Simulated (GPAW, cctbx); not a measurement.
# By hand: from a DFT structure factor to an extinction distance in MgPd

MgPd, Pm-3m (no. 221), a = 3.1926 Å, b = 3.1926 Å, c = 3.1926 Å, α = 90.00°, β = 90.00°, γ = 90.00°.

| atom | mult. | x | y | z |
| --- | --- | --- | --- | --- |
| Pd1 | 1 | 1/2 | 1/2 | 1/2 |
| Mg1 | 1 | 0 | 0 | 0 |

The structure was built from the caesium chloride structure type, with a starting volume within about 10 % of a database entry's, and then relaxed; it need not be the stable form.

A DFT run (GPAW, PBE, 450 eV, 7×7×7 k-points, Fermi–Dirac width 0.1 eV) gives the static X-ray structure factor of 010 as 30.276 e for the conventional cell; superposed free atoms give 30.454 e. **Problem.** Find the Fourier component V of the crystal potential and the two-beam extinction distance at 120 kV in both cases.

## Step 1: Geometry

The cell volume is Ω = 32.54 Å³ and d(010) = 3.1926 Å, so g = 1/d = 0.3132 Å⁻¹.

## Step 2: The nuclei

Electrons feel nuclei as well as electrons, so the nuclear charges are summed with the same phases.

Phase sums Σ exp(2πi h·x), turned so that the total is real and positive: Pd +1.000, Mg -1.000. Then F_Z = 46 × (+1.000) + 12 × (-1.000) = 34.00 e. The electron term has the same sign for this reflection.

## Step 3: Mott–Bethe

Poisson's equation, term by term, gives V = (e/4πε₀)(F_Z − F)/(πΩg²), with e/4πε₀ = 14.3996 V Å.

The prefactor is 14.3996 × 3.1926²/(π × 32.54) = 1.43566 V per electron. Free atoms: (34.00 − 30.454) × 1.43566 = 5.091 V. Crystal: (34.00 − 30.276) × 1.43566 = 5.346 V. F changes by -0.58 % and V by +5.0 %: the same 0.18 e is measured against F_Z − F = 3.5 e in place of F = 30.5 e.

## Step 4: Extinction distance

In the two-beam case ξ = 1/(λU) with U = 2γm₀eV/h², that is ξ = 150.41 V Å²/(γλV).

At 120 kV, λ = 0.03349 Å and γ = 1.2348. Free atoms: ξ = 714 Å. Crystal: ξ = 680 Å. The thickness fringes go as sin²(πt/ξ), so the two patterns slip by a quarter of a period when t|1/ξ₁ − 1/ξ₀| = 1/4, at t ≈ 356 nm. Thermal motion, absorption and many-beam coupling, left out here, change a real pattern.

## Step 5: Answer

V(010) is 5.35 V against 5.09 V, and ξ is 680 against 714 Å. Limits: static atoms, two beams.

Measured cost of the runs behind these results (MgPd), all on 1 thread of Intel Xeon at 2.80GHz (Skylake/Cascade Lake), shared host:

| program | run | level | atoms | k-mesh | cutoff | wall time |
| --- | --- | --- | --- | --- | --- | --- |
| GPAW | relaxation | PBE | 2 | 6×6×6 | 570 eV | 58 s |
| GPAW | SCF and density | PBE | 2 | 7×7×7 | 450 eV | 11 s |
| cctbx | structure factors | – | – | – | – | 0.36 s |

Each time is that of one step. Some steps read the files of earlier runs, which need not all be listed here.
